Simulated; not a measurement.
**Work function of Li(110): what the settings cost and change**

The cell holds 7 atoms: 7 Li. Its edges and angles: a = 3.022 Å, b = 3.022 Å, c = 32.807 Å, α = 90.0°, β = 90.0°, γ = 70.5°. Vacuum lies along c.

```
method                                     : plane-wave DFT, PBE, built-in PAW (and 7 further levels or steps)
program                                    : unnamed code
settings of one run                        : metal Li, face 110, setting PBE, built-in PAW (420 eV)
cost                                       : 10 runs, 14 min in all on 2 threads of Arm Neoverse N1, shared host (the runs of this entry)
notes                                      : The program’s warnings: xc potential rough in thin density. The ladder’s slabs use the tabulated experimental lattice constant (two decimals; a low-temperature value for the alkali metals).
work function, PBE, built-in PAW (420 eV)    : 3.254 eV
work function, LDA, built-in PAW (420 eV)    : 3.343 eV
work function, r2SCAN, built-in PAW (500 eV) : 3.257 eV
work function, PBE, all layers relaxed     : 3.200 eV
```

PBE on the default files gives 3.25 eV, and the settings tried spread the value from 3.20 to 3.34 eV. At one geometry LDA lies 0.09 eV above PBE.

[Logs are printed without paths, hosts, clocks, repeated set-up lines and the standing remarks that a program may print on its own settings, such as how far it seeks lower states.]

[Hosts, paths, dates, database ids (printed as entryN), source tags and the programs' standing remarks are cut or masked in the printed files.]

[Maps of the electrostatic potential energy from the program leave out the sawtooth potential of an applied field or a dipole correction, so their vacuum need not be flat; planar profiles and work functions include it.]
